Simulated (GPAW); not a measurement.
**MgSe (honeycomb monolayer): G0W0 with GPAW, start to end**

How does a plane-wave GW calculation on MgSe (honeycomb monolayer) run from the first input to the gap?

Calculated with GPAW 26.7.0; PBE and many-body steps on it, plane waves.

Report form: the programs' logs are mostly left out.

## (1) Starting point

The cell holds 2 atoms: 1 Mg and 1 Se. Its edges and angles: a = 4.072 Å, b = 4.072 Å, c = 11.400 Å, α = 90.0°, β = 90.0°, γ = 120.0°. Vacuum lies along c.

As a file:

```cif
data_structure
_symmetry_space_group_name_H-M 'P 1'
_symmetry_Int_Tables_number 1
_cell_length_a 4.0716
_cell_length_b 4.0716
_cell_length_c 11.4000
_cell_angle_alpha 90.000
_cell_angle_beta 90.000
_cell_angle_gamma 120.000
_cell_volume 163.67
loop_
_atom_site_label
_atom_site_type_symbol
_atom_site_fract_x
_atom_site_fract_y
_atom_site_fract_z
_atom_site_occupancy
Mg1 Mg 0.33333 0.66667 0.48246 1
Se2 Se 0.66667 0.33333 0.51754 1
```

The start is a generated structure, not a measured one.

## (2) Relaxation

This step: GPAW 26.7.0; DFT, PBE, plane waves, PAW.

Gaps follow bond lengths, so the structure is brought to rest first.

Input file run.py:

```python
import json
import numpy as np
from gpaw.mpi import world
from ase import Atoms
from ase.constraints import FixSymmetry
from ase.filters import FrechetCellFilter
from ase.optimize import BFGS
from gpaw import GPAW, PW, FermiDirac

atoms = Atoms(['Mg', 'Se'],
    cell=[[4.0716090135, 0.0000000000, 0.0000000000],
      [-2.0358045068, 3.5261168400, 0.0000000000],
      [0.0000000000, 0.0000000000, 11.4000000000]],
    scaled_positions=[[0.3333333333, 0.6666666667, 0.4824561404],
      [0.6666666667, 0.3333333333, 0.5175438596]],
    pbc=(True, True, False))
atoms.set_constraint(FixSymmetry(atoms))
atoms.calc = GPAW(mode=PW(550),
    xc='PBE',
    kpts={'size': (9, 9, 1), 'gamma': True},
    occupations=FermiDirac(0.02),
    convergence={'density': 1e-5},
    txt='relax.txt')
steps = []
opt = BFGS(FrechetCellFilter(atoms, mask=[1, 1, 0, 0, 0, 1]), logfile='bfgs.log')
opt.attach(lambda: steps.append([atoms.get_potential_energy(), atoms.cell[:], atoms.positions.copy(), atoms.get_forces()]))
converged = opt.run(fmax=0.03, steps=50)
res = {'converged': bool(converged), 'steps': steps, 'cell': atoms.cell[:], 'frac': atoms.get_scaled_positions()}

if world.rank == 0:
    with open('result.json', 'w') as f:
        json.dump(res, f, default=lambda x: x.tolist())
```

The run is started by

```sh
> mpirun -n 4 gpaw python run.py
```

The job ended after 71 s (4 MPI ranks of Arm Neoverse V1, shared host; peak memory 0.97 GiB; 4.7 min of CPU time).

Relaxation path:

```
step  energy less that of the first step (eV)  largest force (eV/Å)
   1                                   0.0000                0.1194
   2                                  -0.0679                0.0169
   3                                  -0.1513                0.1964
   4                                  -0.1544                0.2159
   5                                  -0.1571                0.2199
   6                                  -0.1632                0.2047
   7                                  -0.1720                0.1579
   8                                  -0.1826                0.0879
   9                                  -0.1909                0.0293
  10                                  -0.1927                0.0067
```

The atoms that moved most (Å):

```
atom     dx     dy      dz  length
 Mg1  0.000  0.000   0.192   0.192
 Se2  0.000  0.000  -0.192   0.192
```

The relaxed structure:

```xyz
2
Lattice="4.3130 0.0000 0.0000 -2.1565 3.7351 0.0000 0.0000 0.0000 11.4000" Properties=species:S:1:pos:R:3
Mg    0.0000    2.4901    5.6918
Se    2.1565    1.2450    5.7081
```

## (3) Ground state

The ground-state density comes first.

Input file run.py:

```python
import json
import numpy as np
from gpaw.mpi import world
from ase import Atoms
from gpaw import GPAW, PW, FermiDirac

atoms = Atoms(['Mg', 'Se'],
    cell=[[4.3129653072, 0.0000000000, 0.0000000000],
      [-2.1564826536, 3.7351375216, 0.0000000000],
      [0.0000000000, 0.0000000000, 11.4000000000]],
    scaled_positions=[[0.3333333333, 0.6666666667, 0.4992811453],
      [0.6666666667, 0.3333333333, 0.5007097975]],
    pbc=(True, True, False))
calc = GPAW(mode=PW(450),
    xc='PBE',
    kpts={'size': (9, 9, 1), 'gamma': True},
    occupations=FermiDirac(0.001),
    nbands=-7,
    convergence={'density': 1e-6, 'bands': -3},
    maxiter=100,
    txt='gs.txt')
atoms.calc = calc
res = {'energy': atoms.get_potential_energy()}
kpts = calc.get_ibz_k_points()
res['kpts'] = kpts
res['eigenvalues'] = [calc.get_eigenvalues(kpt=k) for k in range(len(kpts))]
res['n_electrons'] = calc.get_number_of_electrons()
calc.write('gs.gpw')

if world.rank == 0:
    with open('result.json', 'w') as f:
        json.dump(res, f, default=lambda x: x.tolist())
```

The run is started by

```sh
> mpirun -n 4 gpaw python run.py
```

Elapsed: 8.2 s, on 4 MPI ranks; peak memory 0.75 GiB.

This step gave:

- total energy: -6.960 eV
- gap: 2.714 eV
- k of the valence top: 0.3333, 0.3333, 0
- k of the conduction bottom: 0, 0, 0
- least direct gap: 3.228 eV

The gap is indirect, with the least direct gap 0.51 eV higher.

## (4) Bands along the symmetry lines

The cheap functional maps the bands first; the places of the edges decide which points the dearer methods must see.

Input file run.py:

```python
import json
import numpy as np
from gpaw.mpi import world
from gpaw import GPAW

path = [[0.000000, 0.000000, 0.000000],
    [0.062500, 0.000000, 0.000000],
    [0.125000, 0.000000, 0.000000],
    [0.187500, 0.000000, 0.000000],
    [0.250000, 0.000000, 0.000000],
    [0.312500, 0.000000, 0.000000],
    [0.375000, 0.000000, 0.000000],
    [0.437500, 0.000000, 0.000000],
    [0.500000, 0.000000, 0.000000],
    [0.479167, 0.041667, 0.000000],
    [0.458333, 0.083333, 0.000000],
    [0.437500, 0.125000, 0.000000],
    [0.416667, 0.166667, 0.000000],
    [0.395833, 0.208333, 0.000000],
    [0.375000, 0.250000, 0.000000],
    [0.354167, 0.291667, 0.000000],
    [0.333333, 0.333333, 0.000000],
    [0.291667, 0.291667, 0.000000],
    [0.250000, 0.250000, 0.000000],
    [0.208333, 0.208333, 0.000000],
    [0.166667, 0.166667, 0.000000],
    [0.125000, 0.125000, 0.000000],
    [0.083333, 0.083333, 0.000000],
    [0.041667, 0.041667, 0.000000],
    [0.000000, 0.000000, 0.000000]]
calc = GPAW('gs.gpw').fixed_density(kpts=path,
    symmetry='off',
    nbands=18,
    convergence={'bands': 14},
    txt='bands.txt')
res = {}
kpts = calc.get_ibz_k_points()
res['kpts'] = kpts
res['eigenvalues'] = [calc.get_eigenvalues(kpt=k) for k in range(len(kpts))]
res['n_electrons'] = calc.get_number_of_electrons()

if world.rank == 0:
    with open('result.json', 'w') as f:
        json.dump(res, f, default=lambda x: x.tolist())
```

The run is started by

```sh
> mpirun -n 4 gpaw python run.py
```

Elapsed: 11 s, on 4 MPI ranks; peak memory 0.79 GiB; 43 s of CPU time.

This step gave:

```yaml
gap: 2.714 eV
k_of_the_valence_top: 0.3333, 0.3333, 0
k_of_the_conduction_bottom: 0, 0, 0
least_direct_gap: 3.228 eV
```

The gap is 2.714 eV, as in the run before at this level.

The electronic bands at the labelled points (eV, zero at the top of the highest filled band; v1 is the highest filled band, c1 the lowest empty one):

```csv
point,v4,v3,v2,v1,c1,c2,c3,c4
Γ,-11.15,-0.83,-0.51,-0.51,2.71,5.17,5.61,6.86
halfway,-10.98,-1.92,-0.78,-0.51,4.03,5.42,5.67,6.65
M,-10.79,-2.85,-1.01,-0.10,4.17,4.68,7.00,7.35
halfway,-10.77,-2.73,-1.47,-0.06,4.81,5.08,7.04,7.16
K,-10.75,-2.52,-1.97,0.00,4.96,6.31,6.48,7.08
halfway,-10.94,-2.08,-1.01,-0.42,4.51,5.34,5.99,6.30
Γ,-11.15,-0.83,-0.51,-0.51,2.71,5.17,5.61,6.86
```

## (5) Empty states on the mesh, 6×6×1 mesh, 308 bands

The sums over transitions need many empty states on a uniform mesh; this step solves for them.

Input file run.py:

```python
import json
import numpy as np
from gpaw.mpi import world
from gpaw import GPAW

calc = GPAW('gs.gpw').fixed_density(kpts={'size': (6, 6, 1), 'gamma': True},
    parallel={'domain': 1, 'band': 1},
    txt='nscf.txt')
calc.diagonalize_full_hamiltonian(nbands=308)
calc.write('full.gpw', mode='all')
res = {}
kpts = calc.get_ibz_k_points()
res['kpts'] = kpts
res['eigenvalues'] = [calc.get_eigenvalues(kpt=k) for k in range(len(kpts))]
res['n_electrons'] = calc.get_number_of_electrons()

if world.rank == 0:
    with open('result.json', 'w') as f:
        json.dump(res, f, default=lambda x: x.tolist())
```

The run is started by

```sh
> mpirun -n 4 gpaw python run.py
```

Elapsed: 1.9 min, on 4 MPI ranks; peak memory 5.3 GiB.

This step gave:

- gap: 2.714 eV
- k of the valence top: 0.3333, 0.3333, 0
- k of the conduction bottom: 0, 0, 0
- least direct gap: 3.228 eV
- k points computed: 7
- lowest point of the top converged band, above the valence top: 80.2552 eV

On this mesh the gap is 2.714 eV.

## (6) Screening and self-energy, 6×6×1 mesh, 138 bands, screening to 48 eV

G0W0 replaces the xc potential by the self-energy, built once from these orbitals. Only a window of levels is corrected, while the sums run over the empty bands that the input names.

This step: G0W0 on PBE, plane waves, PAW.

Input file run.py:

```python
import json
import numpy as np
from gpaw.mpi import world
from gpaw.response.g0w0 import G0W0

gw = G0W0('full.gpw',
    filename='gw',
    kpts=[0, 4],
    bands=(6, 10),
    ecut=48,
    nbands=138,
    truncation='2D',
    integrate_gamma='sphere',
    q0_correction=True,
    frequencies={'type': 'nonlinear', 'domega0': 0.15, 'omega2': 15.0},
    eta=0.1,
    nblocksmax=True)
gw.calculate()
res = {mode: {k: v for k, v in r.items() if k != 'sigma_eskwn'}
       for mode, r in gw.all_results.items()}

if world.rank == 0:
    with open('result.json', 'w') as f:
        json.dump(res, f, default=lambda x: x.tolist())
```

The run is started by

```sh
> mpirun -n 4 gpaw python run.py
```

Run time: 55 s. Hardware: 4 MPI ranks; peak memory 1.6 GiB.

Numbers from this step:

```yaml
g0w0_gap_on_the_points_computed: 5.227 eV
least_direct_g0w0_gap_on_the_computed_points: 5.564 eV
z_at_the_valence_top: 0.7805
z_at_the_conduction_bottom: 0.8366
starting_gap_on_the_mesh: 2.714 eV
k_of_the_valence_top: 0.3333, 0.3333, 0
k_of_the_conduction_bottom: 0, 0, 0
```

The gap on the mesh goes from 2.71 eV to 5.23 eV, a correction of +2.51 eV.

Limits: finite bands, cutoff and mesh; no spin-orbit coupling. v1 is the top filled band, c1 the lowest empty one. Levels before and after the correction, in eV, zero at the valence-band top of each column:

```csv
,conduction bottom,valence top
Kohn-Sham,2.71,0.00
G0W0,5.23,0.00
```

|  | level | energy (eV) |
| --- | --- | --- |
| Kohn-Sham | Γ v2-v1 | -0.514 |
| Kohn-Sham | Γ c1 | 2.714 |
| Kohn-Sham | Γ c2 | 5.170 |
| Kohn-Sham | (0.333 0.333 0) v2 | -1.966 |
| Kohn-Sham | (0.333 0.333 0) v1 | 0.000 |
| Kohn-Sham | (0.333 0.333 0) c1 | 4.964 |
| Kohn-Sham | (0.333 0.333 0) c2 | 6.315 |
| G0W0 | Γ v2-v1 | -0.337 |
| G0W0 | Γ c1 | 5.227 |
| G0W0 | Γ c2 | 7.108 |
| G0W0 | (0.333 0.333 0) v2 | -2.052 |
| G0W0 | (0.333 0.333 0) v1 | 0.000 |
| G0W0 | (0.333 0.333 0) c1 | 7.368 |
| G0W0 | (0.333 0.333 0) c2 | 9.005 |

## (7) Where the time went

Times are wall times on 4 MPI ranks of Arm Neoverse V1, shared host, good to a factor of about two.

```csv
step,time,share,memory (GiB)
relaxation,71 s,27 %,0.97
ground state,8.2 s,3 %,0.75
bands along the symmetry lines,11 s,4 %,0.79
empty states on the mesh,1.9 min,44 %,5.3
screening and self-energy,55 s,21 %,1.6
```

## (8) Summary of results

* PBE gap: 2.71 eV, indirect
* G0W0 gap on the mesh: 5.23 eV
* GW settings: 6×6×1 mesh, 138 bands, screening to 48 eV, full frequency, Hilbert transform
* known limits: not at the basis limit; no spin-orbit coupling

**Reading.** G0W0 moves the gap on the mesh from 2.71 eV to 5.23 eV (+2.51 eV), with Z of 0.78 and 0.84 at the edges. Only 2 of the mesh's irreducible points were corrected, so a valley elsewhere could overtake. The dearest step here is «empty states on the mesh». Bands and cutoff are finite, so the gap is not at the basis limit. The miss can reach some tenths of an eV and take either sign; the mesh is an error of its own. These stock PAW sets were not made for GW; the filled d or f shell of Se lies in the frozen core, which bears on start and correction. In the G0W0 run levels were corrected at 2 k points alone, so a gap called «on the mesh» is the least over those, and an edge elsewhere would be missed. The many-body steps are scalar-relativistic: spin-orbit coupling is not in them.

[Paths, hosts, dates, memory and timing lines, banners, echoed tables and standing remarks are left out of the program output.]

[Logs are printed without paths, hosts, clocks, repeated set-up lines and the standing remarks that a program may print on its own settings, such as how far it seeks lower states.]

[Runs of the session that timed out or met a known fault of the program may be left out.]

[Hosts, paths, dates, database ids (printed as entryN), source tags and the programs' standing remarks are cut or masked in the printed files.]
